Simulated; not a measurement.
# LiCaCl3 (model cell, started as cubic perovskite with Ca in the octahedra): following an unstable mode, part 2 of 3

Aim: this structure of LiCaCl3 (model cell, started as cubic perovskite with Ca in the octahedra) is to be tested for unstable modes, and one is followed downhill.

DFT PBEsol, scalar-relativistic, plane waves, PAW; PAW set soft_1.

So far, highest frequency on the path or at a solved wavevector (cm⁻¹): step 2 (phonons on a q mesh) 361. Also lowest frequency on the path (cm⁻¹): step 2 -181.

The structure was built from a prototype and need not be the compound's stable phase.

## Step 6: Relaxing from the distorted cell

Starting from the lowest point found, all atoms and the cell are let go, so that strain and other modes of the same symmetry can join in.

Contents of input.yaml:

```yaml
crystal:
  lattice:
    - [5.2669287819, 5.2669287819, 0.0]
    - [5.2669287819, 0.0, 5.2669287819]
    - [5.2669287819, 0.0, -5.2669287819]
  atoms:
    - { symbol: Li, position: [-0.1139183811, 0.5569591905, 0.5569591905] }
    - { symbol: Li, position: [0.1139183811, -0.0569591905, -0.0569591905] }
    - { symbol: Ca, position: [0.5, 0.25, 0.75] }
    - { symbol: Ca, position: [0.5, 0.75, 0.25] }
    - { symbol: Cl, position: [0.5, 0.5069815476, 0.5069815476] }
    - { symbol: Cl, position: [0.5, -0.0069815476, -0.0069815476] }
    - { symbol: Cl, position: [0.0, 0.0, 0.5] }
    - { symbol: Cl, position: [0.0, 0.5, 0.0] }
    - { symbol: Cl, position: [0.5, -0.0069815476, 0.5069815476] }
    - { symbol: Cl, position: [0.5, 0.5069815476, -0.0069815476] }
kpoints:
  mp_grid: { grid: [4, 4, 4] }
hamiltonian:
  xc: pbesol
  pseudopotentials: { kind: paw, paw: { folder: soft_1 }, xc_functional: pbe }
scf:
  occupations: { method: fixed }
output:
  forces: true
  stress: true
  eigenvalues: true
relax:
  adjacent_minimum: "off"
  f_tol: 0.002
  max_steps: 120
  cell: { stress_tol: 0.03 }
```

Run with:

```bash
$ dft run input.yaml --threads 4 --pin off --max-ram 16384MiB --backend cpu --events-out ev --progress --plain --runs-dir out
```

Numbers of over 12 decimals in the logs are rounded to 6 here.

What it wrote:

```text
[...]
Crystal: 10 atoms, lattice volume = 292.215 Å³
Basis set: ecut = 420 eV, 5769 PW (Γ), exchange–correlation on 100×100×100 points (8 copies of the dense FFT grid, shifted against one another)
Bands: 44, of which v1, the nominal top of the filled ones, is band 34 counted from 1 (33 counted from 0)
Symmetry: 16 space group operations
[...]
k-points: 13 of 64
[...]
SCF iter   1: F=—  HF=-10383.348899 eV  |F-HF|=—  |Δ(HF+E_count)|=         —  Δρ=5.37e-2  dr2=1.82e1  ethr=3.10e-3  ⟨swp⟩=8.8  Hψ=3233  notcnv=0  defer=94
[...]
SCF iter  10: F=-10377.277263 eV  HF=-10377.277263 eV  |F-HF|=1.40e-8  |Δ(HF+E_count)|=   4.26e-7  Δρ=9.37e-7  dr2=5.68e-9  ethr=1.47e-10  ⟨swp⟩=20.4  Hψ=4303  notcnv=0
SCF 1 converged in 10 iterations: F = -10377.277263 eV  dr2 = 5.68e-9
[...]
relax step   1: F+E_penalty+E_count = -10377.27726328 eV  Δ(F+E_penalty+E_count) = +0.000e0 eV  max|allowed force component| = 4.050e-1 eV/Å  Δτ_max = 0.0000 Å  P = +0.028 GPa  Ω = 292.215 Å³  (10 SCF iters, dr2 threshold 1.00e-7 eV, accepted)
Crystal: 10 atoms, lattice volume = 295.442 Å³
Basis set: ecut = 420 eV, 5801 PW (Γ), exchange–correlation on 100×100×100 points (8 copies of the dense FFT grid, shifted against one another)
[...]
iter 1 solved again at ethr=9.63e-5 eV; its pass at ethr=3.10e-3 eV (dr2=6.55e-2 eV) is discarded
[...]
SCF iter   6: F=-10377.604672 eV  HF=-10377.604672 eV  |F-HF|=1.37e-8  |Δ(HF+E_count)|=   1.83e-6  Δρ=4.14e-6  dr2=8.82e-8  ethr=1.47e-9  ⟨swp⟩=22.0  Hψ=3802  notcnv=0
SCF 2 converged in 6 iterations: F = -10377.604672 eV  dr2 = 8.82e-8
relax step   2: F+E_penalty+E_count = -10377.60467173 eV  Δ(F+E_penalty+E_count) = -3.274e-1 eV  max|allowed force component| = 5.724e-1 eV/Å  Δτ_max = 0.1949 Å  P = -0.140 GPa  Ω = 295.442 Å³  energy of the carried Pulay correction = -4.593e-5 eV  (6 SCF iters, dr2 threshold 1.00e-6 eV, accepted)
Crystal: 10 atoms, lattice volume = 296.914 Å³
Basis set: ecut = 420 eV, 5817 PW (Γ), exchange–correlation on 100×100×100 points (8 copies of the dense FFT grid, shifted against one another)
[...]
SCF iter   6: F=-10377.879235 eV  HF=-10377.879235 eV  |F-HF|=7.98e-8  |Δ(HF+E_count)|=   1.57e-6  Δρ=4.12e-6  dr2=5.51e-8  ethr=1.47e-9  ⟨swp⟩=15.5  Hψ=3734  notcnv=0
the search or the solves at the SCF's close seem to have found levels that the self-consistency loop had missed (the run counts 1). By its estimate they hold under 1e-12 electrons; where the run keeps them, the occupations were computed again with them
SCF 3 converged in 6 iterations: F = -10377.879235 eV  dr2 = 5.51e-8
relax step   3: F+E_penalty+E_count = -10377.87923546 eV  Δ(F+E_penalty+E_count) = -2.746e-1 eV  max|allowed force component| = 5.564e-1 eV/Å  Δτ_max = 0.1949 Å  P = -0.108 GPa  Ω = 296.914 Å³  energy of the carried Pulay correction = -6.671e-5 eV  (6 SCF iters, dr2 threshold 1.00e-6 eV, accepted)
[...]
relax step   4: F+E_penalty+E_count = -10378.14401959 eV  Δ(F+E_penalty+E_count) = -2.648e-1 eV  max|allowed force component| = 4.108e-1 eV/Å  Δτ_max = 0.1964 Å  P = +0.296 GPa  Ω = 296.663 Å³  energy of the carried Pulay correction = -6.317e-5 eV  (6 SCF iters, dr2 threshold 1.00e-6 eV, accepted)
[...]
relax step   5: F+E_penalty+E_count = -10378.24999573 eV  Δ(F+E_penalty+E_count) = -1.060e-1 eV  max|allowed force component| = 1.102e-1 eV/Å  Δτ_max = 0.1950 Å  P = +0.057 GPa  Ω = 303.381 Å³  energy of the carried Pulay correction = -1.568e-4 eV  (6 SCF iters, dr2 threshold 1.00e-6 eV, accepted)
[...]
relax step   6: F+E_penalty+E_count = -10378.21608930 eV  Δ(F+E_penalty+E_count) = +3.391e-2 eV  max|allowed force component| = 3.174e-1 eV/Å  Δτ_max = 0.0976 Å  P = +0.311 GPa  Ω = 305.820 Å³  energy of the carried Pulay correction = -1.903e-4 eV  (5 SCF iters, dr2 threshold 7.59e-7 eV, rejected (line search))
[...]
relax step   7: F+E_penalty+E_count = -10378.25725122 eV  Δ(F+E_penalty+E_count) = -7.255e-3 eV  max|allowed force component| = 1.809e-3 eV/Å  Δτ_max = 0.0310 Å  P = -0.002 GPa  Ω = 305.568 Å³  energy of the carried Pulay correction = -1.868e-4 eV  (9 SCF iters, accepted)
Basis set: ecut = 420 eV, 5977 PW (Γ), exchange–correlation on 108×108×108 points (8 copies of the dense FFT grid, shifted against one another)
[...]
SCF iter   1: F=—  HF=-10378.257031 eV  |F-HF|=—  |Δ(HF+E_count)|=         —  Δρ=5.12e-5  dr2=3.07e-7  ethr=5.02e-7  ⟨swp⟩=6.5  Hψ=4455  notcnv=0  defer=98
eigensolver tolerance schedule: the retry pair's looser diagonalisation over-reported the residual by 1112.31 of it (diagonalisation noise at 0.22 of the residual, at the tolerance the schedule requests for it); recorded, not acted on — ethr = c·dr2/N_el stays at c = 1.0e-1
[...]
SCF iter   2: F=—  HF=-10378.257301 eV  |F-HF|=—  |Δ(HF+E_count)|=   2.70e-4  Δρ=2.57e-5  dr2=7.91e-8  ethr=4.51e-10  ⟨swp⟩=3.3  Hψ=1272  notcnv=0  defer=102
[...]
SCF iter   6: F=-10378.257477 eV  HF=-10378.257477 eV  |F-HF|=4.73e-11  |Δ(HF+E_count)|=  2.95e-10  Δρ=9.63e-8  dr2=3.53e-11  ethr=1.00e-12  ⟨swp⟩=19.6  Hψ=4179  notcnv=0
SCF 8 converged in 6 iterations: F = -10378.257477 eV  dr2 = 3.53e-11
relax step   8: F+E_penalty+E_count = -10378.25747651 eV  Δ(F+E_penalty+E_count) = -2.253e-4 eV  max|allowed force component| = 1.786e-3 eV/Å  Δτ_max = 0.0000 Å  P = -0.002 GPa  Ω = 305.568 Å³  stress off target by 8.30e-3 GPa  SCF on the basis re-selected at this cell (its energy is not comparable with the rows above)  (6 SCF iters)
basis re-selected at this cell: Δ(F+E_penalty+E_count) = -2.253e-4 eV, ΔP = +0.001 GPa vs the last step (what re-selecting the basis moved, of the pressure what is left beyond the Pulay correction that the steps carried, after the strain that the cell walked since its last selection, with what the two solves' SCF thresholds leave and, on support functions, any second-order correction that the steps lacked; it is no measure of the basis error at this ecutwfc). The dense FFT grid was sized anew with the basis: this SCF ran on 54×54×54 points, the steps before it on 50×50×50, so part of this shift can come from that change (see relax.cell in the input reference). [rest of the remark cut]
SCF converged after 6 iterations
Free energy (F): -10378.257477 eV
[...]
Internal energy: -10378.257477 eV  (E = F + TS)
E sigma→0 (E₀):  -10378.257477 eV
Fermi energy:    0.016168 eV
[...]
--- Forces (eV/Å), atoms counted from 1 ---
  atom   1  Li     0.00000000     0.00083872     0.00000000
  atom   2  Li    -0.00000000    -0.00083872    -0.00000000
  atom   3  Ca     0.00000000    -0.00000000     0.00000000
  atom   4  Ca     0.00000000     0.00000000     0.00000000
  atom   5  Cl    -0.00178633     0.00000000    -0.00000000
  atom   6  Cl     0.00178633    -0.00000000     0.00000000
  atom   7  Cl     0.00000000     0.00000000     0.00000000
  atom   8  Cl    -0.00000000    -0.00000000    -0.00000000
  atom   9  Cl     0.00000000     0.00000000     0.00178633
  atom  10  Cl    -0.00000000    -0.00000000    -0.00178633
  max |Σ_I F_I| component: 1.73e-18 eV/Å
--- Stress (GPa, compression-positive) ---
        0.001326      -0.000000       0.000000
       -0.000000      -0.008299      -0.000000
        0.000000      -0.000000       0.001326
  P = ⅓ Tr σ = -0.0019 GPa (-0.019 kbar)
--- Band table (eV; the first three rows and the last of 13) ---
  k-point 0: bands = [... 30 lower, -0.1667, -0.1667, 0.0074, 0.0074, 4.7471, 5.5992, 5.5992, 5.6958, ... 6 higher]
  k-point 1: bands = [... 30 lower, -0.2650, -0.1937, -0.1033, -0.0599, 5.1147, 5.7847, 5.8445, 5.8654, ... 6 higher]
  k-point 2: bands = [... 30 lower, -0.3010, -0.2454, -0.2170, -0.1429, 5.7814, 5.8083, 6.0810, 6.2720, ... 6 higher]
  k-point 12: bands = [... 30 lower, -0.5048, -0.4465, -0.4465, -0.4208, 5.4093, 5.7468, 6.3577, 6.5191, ... 6 higher]
--- Relaxed structure (7 steps of the walk, 6 accepted, 1 SCFs on fresh bases) ---
  F+E_penalty+E_count = -10378.25747651 eV   max|allowed force component| = 1.786e-3 eV/Å   (the final SCF, on the basis selected at the relaxed cell)
  cell:  # Å, volume = 305.5681 Å³
    - [5.364667, 5.308752, 0]
    - [5.364667, 0.0, 5.364667]
    - [5.364667, 0.0, -5.364667]
  atoms:
    - { symbol: Li, position: [-0.262934, 0.631467, 0.631467] }
    - { symbol: Li, position: [0.262934, -0.131467, -0.131467] }
    - { symbol: Ca, position: [0.500000, 0.250000, 0.75] }
    - { symbol: Ca, position: [0.500000, 0.75, 0.250000] }
    - { symbol: Cl, position: [0.500000, 0.537374, 0.537374] }
    - { symbol: Cl, position: [0.500000, -0.037374, -0.037374] }
    - { symbol: Cl, position: [4.7428053593416335e-18, 0.0, 0.5] }
    - { symbol: Cl, position: [4.7428053593416335e-18, 0.5, 0.0] }
    - { symbol: Cl, position: [0.500000, -0.037374, 0.537374] }
    - { symbol: Cl, position: [0.500000, 0.537374, -0.037374] }
```

Elapsed: 27 s, on 4 threads of Arm Neoverse V1, shared host; peak memory 0.74 GiB; 1.7 min of CPU time.

Relaxation path:

| step | energy less that of the first step (eV) | largest force component (eV/Å) | pressure (GPa) | volume (Å³) |
| --- | --- | --- | --- | --- |
| 1 | 0.0000 | 0.4050 | 0.03 | 292.21 |
| 2 | -0.3274 | 0.5724 | -0.14 | 295.44 |
| 3 | -0.6020 | 0.5564 | -0.11 | 296.91 |
| 4 | -0.8668 | 0.4108 | 0.30 | 296.66 |
| 5 | -0.9727 | 0.1102 | 0.06 | 303.38 |
| 6 | -0.9388 | 0.3174 | 0.31 | 305.82 |
| 7 | -0.9800 | 0.0018 | 0.00 | 305.57 |
| 8* | -0.9802 | 0.0018 | 0.00 | 305.57 |

Relaxation steps marked * repeat the geometry before them on a plane-wave basis chosen anew for their cell, so energy and pressure can jump there. Relaxation step 6 was tried and not accepted.

Forces are held to the 16 operations that the run works with; a distortion that breaks them can't arise in this run.

| conventional cell, symmetrised | before | after | change |
| --- | --- | --- | --- |
| a (Å) | 7.449 | 7.587 | +1.9 % |
| b (Å) | 7.449 | 7.587 | +1.9 % |
| c (Å) | 10.534 | 10.618 | +0.8 % |
| volume (Å³/atom) | 29.22 | 30.56 | +4.6 % |

The atoms that moved most (Å, as changes of fractional coordinates times the final cell):

| atom | dx | dy | dz | length |
| --- | --- | --- | --- | --- |
| Li1 | 0.000 | -0.791 | 0.000 | 0.791 |
| Li2 | 0.000 | 0.791 | 0.000 | 0.791 |
| Cl5 | 0.326 | 0.000 | 0.000 | 0.326 |
| Cl9 | 0.000 | 0.000 | -0.326 | 0.326 |
| Cl10 | 0.000 | 0.000 | 0.326 | 0.326 |
| Cl6 | -0.326 | 0.000 | 0.000 | 0.326 |

Numbers from this step:

| Quantity | Value |
| --- | --- |
| pressure | -0.001882 GPa |
| gap on the k-mesh | 4.731 eV |
| volume per atom | 30.56 Å³ |

The distorted start has space group I4/mmm; the relaxation ends in I4/mmm.

## Step 7: The new phase in its own primitive cell

The relaxed structure is symmetrised, reduced to its primitive cell and relaxed tightly, as its phonons need.

input.yaml, the sections that differ from step 6:

```yaml
crystal:
  lattice:
    - [-3.7933924146, 3.7933924146, 5.308752237]
    - [3.7933924146, -3.7933924146, 5.308752237]
    - [3.7933924146, 3.7933924146, -5.308752237]
  atoms:
    - { symbol: Li, position: [0.3814671777, 0.3814671777, 0.0] }
    - { symbol: Li, position: [0.6185328223, 0.6185328223, 0.0] }
    - { symbol: Ca, position: [0.5, 0.0, 0.5] }
    - { symbol: Ca, position: [0.0, 0.5, 0.5] }
    - { symbol: Cl, position: [0.2873736114, 0.7126263886, 0.0] }
    - { symbol: Cl, position: [0.7126263886, 0.2873736114, 0.0] }
    - { symbol: Cl, position: [0.25, 0.75, 0.5] }
    - { symbol: Cl, position: [0.75, 0.25, 0.5] }
    - { symbol: Cl, position: [0.2873736114, 0.2873736114, 0.5747472227] }
    - { symbol: Cl, position: [0.7126263886, 0.7126263886, 0.4252527773] }
relax:
  adjacent_minimum: "off"
  f_tol: 0.001
  max_steps: 60
  cell: { stress_tol: 0.01 }
# kpoints, hamiltonian, scf, output: as in step 6
```

What it wrote:

```text
[...]
Crystal: 10 atoms, lattice volume = 305.568 Å³
Basis set: ecut = 420 eV, 5977 PW (Γ), exchange–correlation on 108×108×108 points (8 copies of the dense FFT grid, shifted against one another)
Bands: 44, of which v1, the nominal top of the filled ones, is band 34 counted from 1 (33 counted from 0)
Symmetry: 16 space group operations
[...]
k-points: 13 of 64
[...]
- { symbol: Li, position: [0.618561, 0.618561, 0] }
    - { symbol: Ca, position: [0.5, 0, 0.5] }
    - { symbol: Ca, position: [0, 0.5, 0.5] }
    - { symbol: Cl, position: [0.287332, 0.712668, 0.0] }
    - { symbol: Cl, position: [0.712668, 0.287332, 0.0] }
    - { symbol: Cl, position: [0.25, 0.75, 0.500000] }
    - { symbol: Cl, position: [0.75, 0.25, 0.500000] }
    - { symbol: Cl, position: [0.287332, 0.287332, 0.574663] }
    - { symbol: Cl, position: [0.712668, 0.712668, 0.425337] }
[key lines of the parts left out:]
SCF converged after 8 iterations
Free energy (F): -10378.257479 eV
Fermi energy:    0.017379 eV
P = ⅓ Tr σ = 0.0004 GPa (0.004 kbar)
```

The job ended after 14 s (4 threads; peak memory 0.74 GiB).

Little changed from the start: no atom moved by 0.005 Å and no cell edge by 0.1 %.

This step gave:

* pressure: 4.23e-4 GPa
* volume per atom: 30.55 Å³
* direct gap on mesh: 4.740 eV

The largest force component left is 0.51 meV/Å and the pressure is 0.000 GPa, within the tolerances set. The cell now holds 30.55 Å³/atom.

[end of part 2 of 3]

[Logs are printed without paths, hosts, clocks, repeated set-up lines and the standing remarks that a program may print on its own settings, such as how far it seeks lower states.]

[Hosts, paths, dates, database ids (printed as entryN), source tags and the programs' standing remarks are cut or masked in the printed files.]
